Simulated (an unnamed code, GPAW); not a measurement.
# Sc/Cu(100): simulated STM images

What would a tunnelling microscope show on Sc/Cu(100)?

Main program and level: GPAW 26.7.0 and the unnamed code; unnamed-code plane waves; slab in vacuum with a dipole correction, relaxation, in the first sound run; inputs show where later runs differ.

### Step 1. Starting point

The cell holds 18 atoms: 16 Cu and 2 Sc. Cell: a = 5.105 Å, b = 5.105 Å, c = 24.586 Å, α = 90.0°, β = 90.0°, γ = 90.0°. Vacuum lies along c.

### Step 2. Relaxation

Forces are removed first; all later runs use this geometry. The lowest 12 atoms are held at bulk positions and keep their forces.

input.yaml reads:

```yaml
crystal:
  lattice:
    - [5.1053109602, 0.0, 0.0]
    - [0.0, 5.1053109602, 0.0]
    - [0.0, 0.0, 24.586]
  atoms:
    - { symbol: Cu, position: [0.25, 0.25, 0.3253884324] }
    - { symbol: Cu, position: [0.0, 0.0, 0.3988041975] }
    - { symbol: Cu, position: [0.25, 0.25, 0.4722199626] }
    - { symbol: Cu, position: [0.0, 0.0, 0.5456357276] }
    - { symbol: Cu, position: [0.25, 0.75, 0.3253884324] }
    - { symbol: Cu, position: [0.0, 0.5, 0.3988041975] }
    - { symbol: Cu, position: [0.25, 0.75, 0.4722199626] }
    - { symbol: Cu, position: [0.0, 0.5, 0.5456357276] }
    - { symbol: Cu, position: [0.75, 0.25, 0.3253884324] }
    - { symbol: Cu, position: [0.5, 0.0, 0.3988041975] }
    - { symbol: Cu, position: [0.75, 0.25, 0.4722199626] }
    - { symbol: Cu, position: [0.5, 0.0, 0.5456357276] }
    - { symbol: Cu, position: [0.75, 0.75, 0.3253884324] }
    - { symbol: Cu, position: [0.5, 0.5, 0.3988041975] }
    - { symbol: Cu, position: [0.75, 0.75, 0.4722199626] }
    - { symbol: Cu, position: [0.5, 0.5, 0.5456357276] }
    - { symbol: Sc, position: [0.0, 0.0, 0.6746115676] }
    - { symbol: Sc, position: [0.5, 0.5, 0.6746115676] }
kpoints:
  mp_grid: { grid: [6, 6, 1] }
hamiltonian:
  xc: pbe
scf:
  occupations: { method: fermi_dirac, width: 0.1 }
efield:
  axis: 3
  dipole_correction: true
  ramp_width: 0.05
relax:
  f_tol: 0.02
  max_steps: 60
  constraints: [{ sites: [0, 1, 2, 4, 5, 6, 8, 9, 10, 12, 13, 14] }]
output:
  write_potential: true
  write_density: true
  volumetric_format: npy
```

Command:

```console
$ dft run input.yaml --threads 4 --pin off --max-ram 8192MiB --backend cpu --events-out ev --progress --plain --runs-dir out
```

Numbers of over 12 decimals in the logs are rounded to 6 here.

What it wrote:

```text
Engine: dft, x86_64-unknown-linux-gnu
Pseudopotentials: kind: paw
Pseudopotential: Cu, paw, valence charge 19, recommended cutoff 420 eV (normal), Cu.paw
Pseudopotential: Sc, paw, valence charge 11, recommended cutoff 420 eV (normal), Sc.paw
Functional definition: PBE
  parameter kappa = 0.804
  parameter beta = 0.066725
  exchange = pbe_x(kappa = kappa, mu = beta*pi^2/3)
  correlation = pbe_c(beta = beta)
Crystal: 18 atoms, lattice volume = 640.814 Å³
Basis set: ecut = 420 eV, 12459 PW (Γ), exchange–correlation on 72×72×360 points (8 copies of the dense FFT grid, shifted against one another)
Bands: 196, of which v1, the nominal top of the filled ones, is band 163 counted from 1 (162 counted from 0)
Symmetry: 16 space group operations
Space group: P4mm (ITA 99), of the structure as read, at distance tolerance 8.6e-5 Å
k-points: 10 of 36
Non-local potential: Cu, projectors of the file, l = 0: 3, l = 1: 2, l = 2: 3, l = 3: 1
Non-local potential: Sc, projectors of the file, l = 0: 3, l = 1: 2, l = 2: 3, l = 3: 1
PAW form: soft (Blöchl's): semilocal exchange-correlation on the pseudo side does not see the compensation charge
PAW one-centre angular grid: Cu, 590 points (default); XC on 64 Gauss nodes
PAW one-centre angular grid: Sc, 590 points (default); XC on 64 Gauss nodes
Initial density: superposition of atomic densities (neutral atoms: chi_scale 0, normalization atom), corrected by the library's trained network
Initial wavefunctions: pseudopotential atomic-orbital guess
Functional: x = pbe(κ = 0.804, μ = 0.219515), c = pbe(β = 0.066725)
SCF iter   1: F=—  HF=-110267.138592 eV  |F-HF|=—  |Δ(HF+E_count)|=         —  Δρ=3.51e-3  dr2=1.73e0  ethr=1.77e-3  p=0.115 e·Å  D=3.25e-2 V/Å  ΔV_dip=-0.80 eV  dr2_dipole=1.20e0  V_vac-E_F(+/−)=3.53/4.33 eV  ⟨swp⟩=6.7  Hψ=7674  notcnv=0  defer=45
efield: sawtooth ramp at fractional position 0.9750 (placed from the atoms, in the widest stretch of the axis that holds none; the zero of the levels goes with the place), width 0.0500; the density the first Hamiltonian is built on has a dipole p = 0.115 e·Å; the dipole correction subtracts the counter field D = 3.25e-2 V/Å, which shifts the + side's vacuum level by -0.80 eV against the − side's; the planar-averaged density in the ramp window peaks in size at 6.9e-5 e/Å³
preconditioner: auto → LDOS  [metal: Δε(μ)=0.027 eV  Ē_g=7.466 eV  σ=0.100 eV  W_gap=0.07  n_scr=138 (ndim 8)  ℏωp=20.4 eV  f_vac=0.528  D(μ)=13.14/eV (n_scr^D=86)  β→1.0]
SCF iter   2: F=—  HF=-110267.130691 eV  |F-HF|=—  |Δ(HF+E_count)|=   7.90e-3  Δρ=1.67e-3  dr2=1.65e-2  ethr=5.32e-4  p=0.167 e·Å  D=4.70e-2 V/Å  ΔV_dip=-1.16 eV  dr2_dipole=1.66e-3  V_vac-E_F(+/−)=3.38/4.54 eV  ⟨swp⟩=2.2  Hψ=2324  notcnv=0  defer=102
SCF iter   3: F=—  HF=-110267.142955 eV  |F-HF|=—  |Δ(HF+E_count)|=   1.23e-2  Δρ=3.52e-3  dr2=4.63e-2  ethr=5.07e-6  p=0.171 e·Å  D=4.84e-2 V/Å  ΔV_dip=-1.19 eV  dr2_dipole=3.64e-4  V_vac-E_F(+/−)=3.38/4.57 eV  ⟨swp⟩=2.4  Hψ=3671  notcnv=0  defer=102
SCF iter   4: F=—  HF=-110267.135396 eV  |F-HF|=—  |Δ(HF+E_count)|=   7.56e-3  Δρ=1.75e-3  dr2=1.82e-2  ethr=5.07e-6  p=0.171 e·Å  D=4.83e-2 V/Å  ΔV_dip=-1.19 eV  dr2_dipole=2.68e-3  V_vac-E_F(+/−)=3.37/4.55 eV  ⟨swp⟩=2.5  Hψ=3595  notcnv=0  defer=102
SCF iter   5: F=—  HF=-110267.133271 eV  |F-HF|=—  |Δ(HF+E_count)|=   2.12e-3  Δρ=4.89e-4  dr2=1.78e-3  ethr=5.07e-6  p=0.173 e·Å  D=4.88e-2 V/Å  ΔV_dip=-1.20 eV  dr2_dipole=3.12e-4  V_vac-E_F(+/−)=3.37/4.57 eV  ⟨swp⟩=2.0  Hψ=2478  notcnv=0  defer=102
SCF iter   6: F=—  HF=-110267.133191 eV  |F-HF|=—  |Δ(HF+E_count)|=   8.05e-5  Δρ=3.20e-4  dr2=5.06e-4  ethr=5.45e-7  p=0.174 e·Å  D=4.90e-2 V/Å  ΔV_dip=-1.21 eV  dr2_dipole=1.80e-5  V_vac-E_F(+/−)=3.36/4.57 eV  ⟨swp⟩=2.0  Hψ=2767  notcnv=0  defer=101
SCF iter   7: F=—  HF=-110267.133116 eV  |F-HF|=—  |Δ(HF+E_count)|=   7.48e-5  Δρ=3.79e-5  dr2=1.26e-5  ethr=1.55e-7  p=0.174 e·Å  D=4.93e-2 V/Å  ΔV_dip=-1.21 eV  dr2_dipole=4.14e-6  V_vac-E_F(+/−)=3.36/4.57 eV  ⟨swp⟩=2.0  Hψ=2712  notcnv=0  defer=101
SCF iter   8: F=-110267.133130 eV  HF=-110267.133130 eV  |F-HF|=3.47e-7  |Δ(HF+E_count)|=   1.41e-5  Δρ=3.65e-5  dr2=6.38e-6  ethr=3.07e-9  p=0.175 e·Å  D=4.94e-2 V/Å  ΔV_dip=-1.21 eV  dr2_dipole=7.18e-8  V_vac-E_F(+/−)=3.36/4.57 eV  ⟨swp⟩=11.8  Hψ=18320  notcnv=0
SCF 1 converged in 8 iterations: F = -110267.133130 eV  dr2 = 6.38e-6
  greatest PAW one-centre occupation: 1.000 electrons in one spin orbital (limit 2), on the Cu atom at site 12 (counted from 0), in its partial waves of l = 0
relax step   1: F+E_penalty+E_count = -110267.13312960 eV  Δ(F+E_penalty+E_count) = +0.000e0 eV  max|allowed force component| = 1.048e0 eV/Å  Δτ_max = 0.0000 Å  (8 SCF iters, dr2 threshold 1.00e-5 eV, accepted)
Initial density: handed on by an earlier stage of this run
Initial wavefunctions: those handed on with the density
iter 1 solved again at ethr=8.51e-5 eV; its pass at ethr=3.10e-3 eV (dr2=2.77e-1 eV) is discarded
SCF iter   1: F=—  HF=-110267.625388 eV  |F-HF|=—  |Δ(HF+E_count)|=         —  Δρ=3.75e-3  dr2=2.43e-1  ethr=8.51e-5  p=0.175 e·Å  D=4.94e-2 V/Å  ΔV_dip=-1.21 eV  dr2_dipole=1.85e-2  V_vac-E_F(+/−)=3.37/4.58 eV  ⟨swp⟩=1.7  Hψ=6296  notcnv=0  defer=98
efield: sawtooth ramp at fractional position 0.9750 (handed on by an earlier solve), width 0.0500; the density the first Hamiltonian is built on has a dipole p = 0.175 e·Å; the dipole correction subtracts the counter field D = 4.94e-2 V/Å, which shifts the + side's vacuum level by -1.21 eV against the − side's; the planar-averaged density in the ramp window peaks in size at 2.1e-5 e/Å³
preconditioner: auto → LDOS  [metal: Δε(μ)=0.012 eV  Ē_g=7.491 eV  σ=0.100 eV  W_gap=0.03  n_scr=138 (ndim 8)  ℏωp=20.4 eV  f_vac=0.535  D(μ)=13.01/eV (n_scr^D=86)  β→1.0]
SCF iter   2: F=—  HF=-110267.631996 eV  |F-HF|=—  |Δ(HF+E_count)|=   6.61e-3  Δρ=6.72e-3  dr2=2.43e-1  ethr=7.46e-5  p=0.192 e·Å  D=5.41e-2 V/Å  ΔV_dip=-1.33 eV  dr2_dipole=3.12e-4  V_vac-E_F(+/−)=3.25/4.58 eV  ⟨swp⟩=2.0  Hψ=3698  notcnv=0  defer=98
SCF iter   3: F=—  HF=-110267.601019 eV  |F-HF|=—  |Δ(HF+E_count)|=   3.10e-2  Δρ=2.56e-3  dr2=2.89e-2  ethr=7.46e-5  p=0.184 e·Å  D=5.19e-2 V/Å  ΔV_dip=-1.28 eV  dr2_dipole=5.43e-4  V_vac-E_F(+/−)=3.30/4.57 eV  ⟨swp⟩=2.0  Hψ=3631  notcnv=0  defer=98
SCF iter   4: F=—  HF=-110267.597768 eV  |F-HF|=—  |Δ(HF+E_count)|=   3.25e-3  Δρ=6.44e-4  dr2=5.55e-3  ethr=8.85e-6  p=0.181 e·Å  D=5.11e-2 V/Å  ΔV_dip=-1.26 eV  dr2_dipole=9.25e-4  V_vac-E_F(+/−)=3.32/4.58 eV  ⟨swp⟩=2.0  Hψ=3566  notcnv=0  defer=98
[...]
efield: sawtooth ramp at fractional position 0.9750 (handed on by an earlier solve), width 0.0500; the density the first Hamiltonian is built on has a dipole p = 0.187 e·Å; the dipole correction subtracts the counter field D = 5.29e-2 V/Å, which shifts the + side's vacuum level by -1.30 eV against the − side's; the planar-averaged density in the ramp window peaks in size at 1.4e-5 e/Å³
preconditioner: auto → LDOS  [metal: Δε(μ)=0.023 eV  Ē_g=7.687 eV  σ=0.100 eV  W_gap=0.06  n_scr=138 (ndim 8)  ℏωp=20.4 eV  f_vac=0.570  D(μ)=9.10/eV (n_scr^D=48)  β→1.0]
SCF iter   2: F=—  HF=-110269.077211 eV  |F-HF|=—  |Δ(HF+E_count)|=   1.83e-4  Δρ=1.72e-4  dr2=2.97e-4  ethr=5.33e-7  p=0.187 e·Å  D=5.28e-2 V/Å  ΔV_dip=-1.30 eV  dr2_dipole=1.64e-5  V_vac-E_F(+/−)=3.21/4.51 eV  ⟨swp⟩=2.0  Hψ=3728  notcnv=0  defer=116
SCF iter   3: F=—  HF=-110269.077259 eV  |F-HF|=—  |Δ(HF+E_count)|=   4.74e-5  Δρ=3.40e-4  dr2=5.00e-4  ethr=9.11e-8  p=0.187 e·Å  D=5.29e-2 V/Å  ΔV_dip=-1.30 eV  dr2_dipole=8.06e-8  V_vac-E_F(+/−)=3.20/4.51 eV  ⟨swp⟩=2.0  Hψ=3414  notcnv=0  defer=116
SCF iter   4: F=—  HF=-110269.077165 eV  |F-HF|=—  |Δ(HF+E_count)|=   9.35e-5  Δρ=7.94e-5  dr2=2.56e-5  ethr=9.11e-8  p=0.187 e·Å  D=5.29e-2 V/Å  ΔV_dip=-1.30 eV  dr2_dipole=8.11e-7  V_vac-E_F(+/−)=3.21/4.51 eV  ⟨swp⟩=2.0  Hψ=3373  notcnv=0  defer=116
SCF iter   5: F=—  HF=-110269.077224 eV  |F-HF|=—  |Δ(HF+E_count)|=   5.84e-5  Δρ=1.43e-5  dr2=1.86e-6  ethr=7.84e-9  p=0.187 e·Å  D=5.29e-2 V/Å  ΔV_dip=-1.30 eV  dr2_dipole=1.72e-8  V_vac-E_F(+/−)=3.20/4.51 eV  ⟨swp⟩=2.1  Hψ=2764  notcnv=0  defer=116
SCF iter   6: F=—  HF=-110269.077224 eV  |F-HF|=—  |Δ(HF+E_count)|=   7.63e-7  Δρ=1.00e-5  dr2=8.75e-7  ethr=5.72e-10  p=0.188 e·Å  D=5.30e-2 V/Å  ΔV_dip=-1.30 eV  dr2_dipole=1.24e-7  V_vac-E_F(+/−)=3.20/4.51 eV  ⟨swp⟩=2.3  Hψ=2798  notcnv=0  defer=116
SCF iter   7: F=—  HF=-110269.077225 eV  |F-HF|=—  |Δ(HF+E_count)|=   4.59e-7  Δρ=3.92e-6  dr2=2.54e-7  ethr=2.68e-10  p=0.188 e·Å  D=5.30e-2 V/Å  ΔV_dip=-1.30 eV  dr2_dipole=5.95e-8  V_vac-E_F(+/−)=3.20/4.51 eV  ⟨swp⟩=2.0  Hψ=2470  notcnv=0  defer=116
SCF iter   8: F=—  HF=-110269.077225 eV  |F-HF|=—  |Δ(HF+E_count)|=   1.01e-8  Δρ=4.71e-6  dr2=1.29e-7  ethr=3.07e-11  p=0.188 e·Å  D=5.30e-2 V/Å  ΔV_dip=-1.30 eV  dr2_dipole=2.63e-8  V_vac-E_F(+/−)=3.20/4.51 eV  ⟨swp⟩=10.0  Hψ=13840  notcnv=0
SCF iter   9: F=-110269.077225 eV  HF=-110269.077225 eV  |F-HF|=9.45e-8  |Δ(HF+E_count)|=   6.42e-8  Δρ=1.52e-6  dr2=1.29e-8  ethr=3.07e-11  p=0.188 e·Å  D=5.31e-2 V/Å  ΔV_dip=-1.30 eV  dr2_dipole=7.52e-10  V_vac-E_F(+/−)=3.20/4.51 eV  ⟨swp⟩=9.1  Hψ=13006  notcnv=0
SCF 9 converged in 9 iterations: F = -110269.077225 eV  dr2 = 1.29e-8
relax step   9: F+E_penalty+E_count = -110269.07722481 eV  Δ(F+E_penalty+E_count) = -1.149e-4 eV  max|allowed force component| = 6.599e-3 eV/Å  Δτ_max = 0.0063 Å  (9 SCF iters, accepted)
NSCF: frozen V_eff on 10 k-points
the band table was solved once a step of the walk had ended and its energy, with any forces and stress, was formed, with the checks that follow a solve (8371 applications of the Hamiltonian). They found nothing against the state; the energy, forces and stress were not computed again (output.eigenvalues in the input reference)
WARN: The output density's exchange-correlation potential varies sharply where the density is thin. Do not read a vacuum level from v_tot or v_xc, or from such a field of the output density. On a cell that repeats whose density bears no net charge and no dipole along the vacuum's axis use v_es (v_loc + v_h of the components); under efield.dipole_correction with no amplitude use v_es + v_field, which holds any externa [...]
SCF converged after 9 iterations
Free energy (F): -110269.077225 eV
Harris-Foulkes:  -110269.077225 eV  (|F-HF|=9.45e-8)
Internal energy: -110268.768387 eV  (E = F + TS)
E sigma→0 (E₀):  -110268.922806 eV
Entropy (-TS):   -0.308838 eV (-17.158 meV/atom)
Fermi energy:    3.372434 eV
Dipole field:    D = 0.053072 V/Å  (p = 0.187949 e·Å, saw-weighted, corrected)
Work function:   Φ+ = 3.2015 eV   Φ− = 4.5064 eV
Levels:          The Fermi level and band energies are counted from a zero that moves with the ramp; work functions are not
--- Per-component energies (eV) ---
  E_band       = -10271.363454
  E_kinetic    = 5306.284372
  E_local      = -735018.253484  (includes V_loc(G=0)·N_el)
  E_nonlocal   = 6418.610592
  E_hartree    = 361290.204665
  E_xc         = -1627.589527
  E_vxc        = -2088.200171  (∫ρ·V_xc dr)
  E_paw        = -28532.460497  (= ΣΔE_a)
  E_vpaw       = -7490.788084  (= ΣTr[D̂ρ^β])
  E_aug_tail   = 0.004651  (compensation charges beyond the density's cutoff)
  E_efield     = 0.004987  (sawtooth field / dipole correction)
  E_vefield    = 20.571389  (∫n·V_field dr)
  E_ewald      = 281894.425854
  E_smearing   = -0.308838  (= −TS)
  E_closure    = -0.000000  (closes the sum)
  Σ components = -110269.077225   (vs F -110269.077225, Δ=0.00e0)
--- Forces (eV/Å), atoms counted from 1 ---
  atom   1  Cu     0.00000000     0.00000000     0.11635712
  atom   2  Cu    -0.00000000    -0.00000000    -0.16239313
  atom   3  Cu     0.00000000     0.00000000     0.05232808
  atom   4  Cu    -0.00000000     0.00000000    -0.00659883
  atom   5  Cu     0.00000000     0.00000000     0.11635712
  atom   6  Cu    -0.00000000    -0.00000000    -0.16890672
  atom   7  Cu     0.00000000     0.00000000     0.05232808
  atom   8  Cu     0.00000000     0.00000000     0.00170497
  atom   9  Cu     0.00000000     0.00000000     0.11635712
  atom  10  Cu    -0.00000000    -0.00000000    -0.16890672
  atom  11  Cu     0.00000000     0.00000000     0.05232808
  atom  12  Cu     0.00000000     0.00000000     0.00170497
  atom  13  Cu     0.00000000     0.00000000     0.11635712
  atom  14  Cu    -0.00000000    -0.00000000    -0.16239313
  atom  15  Cu     0.00000000     0.00000000     0.05232808
  atom  16  Cu    -0.00000000     0.00000000    -0.00659883
  atom  17  Sc    -0.00000000     0.00000000    -0.00111751
  atom  18  Sc    -0.00000000     0.00000000    -0.00111751
  max |Σ_I F_I| component: 1.18e-4 eV/Å
--- Band table (eV; the first three rows and the last of 10) ---
  k-point 0: bands = [... 159 lower, 2.6479, 3.1193, 3.1193, 3.1993, 3.1997, 3.3351, 3.3457, 3.5561, ... 29 higher]
  k-point 1: bands = [... 159 lower, 2.8683, 2.9261, 3.2700, 3.2829, 3.3595, 3.6031, 3.6252, 3.6665, ... 29 higher]
  k-point 2: bands = [... 159 lower, 3.0153, 3.2447, 3.4446, 3.5386, 3.7704, 3.7726, 3.8738, 3.8965, ... 29 higher]
  k-point 9: bands = [... 159 lower, 1.9600, 2.7645, 2.7645, 2.9427, 2.9427, 3.5678, 3.5678, 3.6589, ... 29 higher]
--- Relaxed structure (9 steps of the walk, 9 accepted, 0 SCFs on fresh bases) ---
  F+E_penalty+E_count = -110269.07722481 eV   max|allowed force component| = 6.599e-3 eV/Å
  atoms:
    - { symbol: Cu, position: [0.25, 0.25, 0.325388] }
    - { symbol: Cu, position: [0.0, 0.0, 0.398804] }
    - { symbol: Cu, position: [0.25, 0.25, 0.472220] }
    - { symbol: Cu, position: [-6.428476060822827e-18, 0, 0.538765] }
    - { symbol: Cu, position: [0.25, 0.75, 0.325388] }
    - { symbol: Cu, position: [0.0, 0.5, 0.398804] }
    - { symbol: Cu, position: [0.25, 0.75, 0.472220] }
    - { symbol: Cu, position: [2.733238730416512e-17, 0.5, 0.574848] }
    - { symbol: Cu, position: [0.75, 0.25, 0.325388] }
    - { symbol: Cu, position: [0.5, 0.0, 0.398804] }
    - { symbol: Cu, position: [0.75, 0.25, 0.472220] }
    - { symbol: Cu, position: [0.5, 0, 0.574848] }
    - { symbol: Cu, position: [0.75, 0.75, 0.325388] }
    - { symbol: Cu, position: [0.5, 0.5, 0.398804] }
    - { symbol: Cu, position: [0.75, 0.75, 0.472220] }
    - { symbol: Cu, position: [0.5, 0.5, 0.538765] }
    - { symbol: Sc, position: [-3.5890967734037005e-17, 0, 0.636252] }
    - { symbol: Sc, position: [0.5, 0.5, 0.636252] }
```

It took 2.7 min on 4 threads of Intel Xeon 6975P-C (Granite Rapids), shared host; peak memory 3 GiB; 11 min of CPU time.

The steps of the relaxation:

| step | energy less that of the first step (eV) | largest force component (eV/Å) |
| --- | --- | --- |
| 1 | 0.0000 | 1.0482 |
| 2 | -0.4657 | 1.0984 |
| 3 | -0.9574 | 0.9907 |
| 4 | -1.3507 | 0.6360 |
| 5 | -1.6538 | 0.4198 |
| 6 | -1.8877 | 0.2104 |
| 7 | -1.9350 | 0.1878 |
| 8 | -1.9440 | 0.0205 |
| 9 | -1.9441 | 0.0066 |

The run keeps the 16 symmetry operations that it works with, so distortions that break them were not tested.

The atoms that moved most (Å):

| atom | dx | dy | dz | length |
| --- | --- | --- | --- | --- |
| Sc18 | 0.000 | 0.000 | -0.943 | 0.943 |
| Sc17 | 0.000 | 0.000 | -0.943 | 0.943 |
| Cu8 | 0.000 | 0.000 | 0.718 | 0.718 |
| Cu12 | 0.000 | 0.000 | 0.718 | 0.718 |
| Cu16 | 0.000 | 0.000 | -0.169 | 0.169 |
| Cu4 | 0.000 | 0.000 | -0.169 | 0.169 |

Numbers from this step:

```yaml
free_energy: -110269.0772 eV
smearing_term_ts: 0.3088 eV
symmetry_operations: 16
upper_work_function: 3.202 eV
lower_work_function: 4.506 eV
dipole_along_the_normal: 0.1879 e·Å
dipole_field: 0.05307 V/Å
vacuum_level_above: 6.574 eV
vacuum_level_below: 7.879 eV
```

The electrostatic potential energy of an electron (with the applied field's), less the Fermi level, planar mean oscillates, so the rows of the table below give means over windows of 1 Å about each position, cut where the curve ends. Its maxima inside the range that stand out by 2 % of the span (Å: eV): 0.7: 4.51, 8.9: -1.85, 10.7: -2.03, 12.6: -2.07, 14.9: -3.67. Its minima: 8.1: -14.3, 9.8: -14.7, 11.6: -14.7, 13.7: -9.11, 15.7: -9.05.

Electrostatic potential energy of an electron (with the applied field's), less the Fermi level, planar mean against z; means over each step:

```
z (Å)  electrostatic potential energy of an electron (with the applied field's), less the Fermi level, planar mean (eV)
    0                                                                                                              4.12
    1                                                                                                              4.49
    2                                                                                                              4.51
    3                                                                                                              4.51
    4                                                                                                              4.50
    5                                                                                                              4.48
    6                                                                                                              4.22
    7                                                                                                             0.354
    8                                                                                                             -12.0
    9                                                                                                             -5.53
   10                                                                                                             -11.5
   11                                                                                                             -6.92
   12                                                                                                             -9.53
   13                                                                                                             -5.31
   14                                                                                                             -7.75
   15                                                                                                             -5.34
   16                                                                                                             -6.16
   17                                                                                                              1.04
   18                                                                                                              2.84
   19                                                                                                              3.15
   20                                                                                                              3.19
   21                                                                                                              3.20
   22                                                                                                              3.20
   23                                                                                                              3.20
   24                                                                                                              3.33
```

The valence density, planar mean oscillates, so the rows of the table below give means over windows of 1.64 Å about each position, cut where the curve ends. Its maxima inside the range that stand out by 2 % of the span (Å: e/Å³): 8.1: 3.99, 9.8: 4.07, 11.6: 4.11, 13.2: 2.14, 14.1: 2.11, 15.6: 0.747. Its minima: 8.9: 0.309, 10.7: 0.315, 12.4: 0.307, 13.7: 1.08, 14.9: 0.287.

Valence density, planar mean against z; means over each step:

| z (Å) | valence density, planar mean (e/Å³) |
| --- | --- |
| 4.10 | 1.2e-4 |
| 5.74 | 0.00775 |
| 7.38 | 1.32 |
| 9.02 | 1.42 |
| 10.66 | 1.39 |
| 12.30 | 1.50 |
| 13.94 | 1.46 |
| 15.58 | 0.491 |
| 17.22 | 0.0327 |
| 18.86 | 0.00176 |
| 20.50 | 8.2e-5 |

The relaxation lowered the energy of the cell by 1.94 eV.

(Part 1 of 4 ends here.)

[Logs are printed without paths, hosts, clocks, repeated set-up lines and the standing remarks that a program may print on its own settings, such as how far it seeks lower states.]

[Hosts, paths, dates, database ids (printed as entryN), source tags and the programs' standing remarks are cut or masked in the printed files.]
